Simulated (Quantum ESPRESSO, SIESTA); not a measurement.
## zincblende ZnSe: electronic free energy of the static lattice less the lowest against volume, fitted and tested on a withheld row

System: zincblende ZnSe, 1 Zn and 1 Se in the cell, space group F-43m.

Method: Kohn-Sham DFT, PBEsol, GBRV 1.5 ultrasoft pseudopotentials, plane waves (Quantum ESPRESSO 7.5). Settings shared by all rows: setting pp gbrv-pbesol-1.5, setting xc PBEsol, setting ecut 45, setting ecutrho 270, setting stress on, setting alpha 0.7, setting mix plain, setting width 0.01, setting sym 1, setting ε 1.00e-8, setting k (7, 7, 7), 7×7×7 k-mesh.

Each row is one run; the cell is scaled evenly and the fractional positions agree within 0.0002.

Computed values, one withheld (times on 2 MPI ranks of Arm Neoverse V2, shared host):

```csv
volume (Å³/atom),electronic free energy of the static lattice less the lowest (meV/atom),time
21.749,3.73,4.5 s
22.221,0.00,6 s
22.694,?,6.1 s
23.167,4.84,6.1 s
23.64,12.47,6.6 s
24.113,23.15,6.5 s
24.586,36.37,7.2 s
25.058,52.00,7.2 s
25.531,69.74,7.4 s
```

Q: Choose a law, fit it, and give the withheld electronic free energy of the static lattice less the lowest (volume = 22.694 Å³/atom).

**Law.** Energy against volume follows the Birch–Murnaghan form, which is a polynomial in the Eulerian strain: third order, a cubic in t = (V/23.64)^(−2/3) − 1. In symbols, E = c0 + c1 t + c2 t² + c3 t³, with electronic free energy of the static lattice less the lowest in meV/atom.

**Fit.** Least squares on 8 rows gives c0 = 12.4819, c1 = -689.706, c2 = 9233.9 and c3 = 2661.97.

```csv
volume (Å³/atom),t,computed,fit,computed − fit
21.749,0.057155,3.73,3.723,0.007
22.221,0.042132,0.00,0.013,-0.013
23.167,0.013565,4.84,4.832,0.008
23.64,0,12.47,12.482,-0.012
24.113,-0.01312,23.15,23.115,0.035
24.586,-0.025819,36.37,36.399,-0.029
25.058,-0.038091,52.00,52.004,-0.004
25.531,-0.050008,69.74,69.733,0.007
```

The slope vanishes at t = 0.03676, so the minimum lies at V = 23.64 × (1 + t)^(−3/2) = 22.39 Å³/atom. There B = V d²E/dV² = (4/9)(1 + t)² (d²E/dt²) / V = 65.1 GPa.

**Prediction.** At volume = 22.694 Å³/atom, t = 0.0276, so the law predicts 0.536 meV/atom. The computed value is 0.52 meV/atom, 0.016 below the prediction. The row lies between fitted rows, so this is an interpolation. The miss is about equal to the rms residual of the fit, 0.018.

[Logs are printed without paths, hosts, clocks, repeated set-up lines and the standing remarks that a program may print on its own settings, such as how far it seeks lower states.]

[Hosts, paths, dates, database ids (printed as entryN), source tags and the programs' standing remarks are cut or masked in the printed files.]
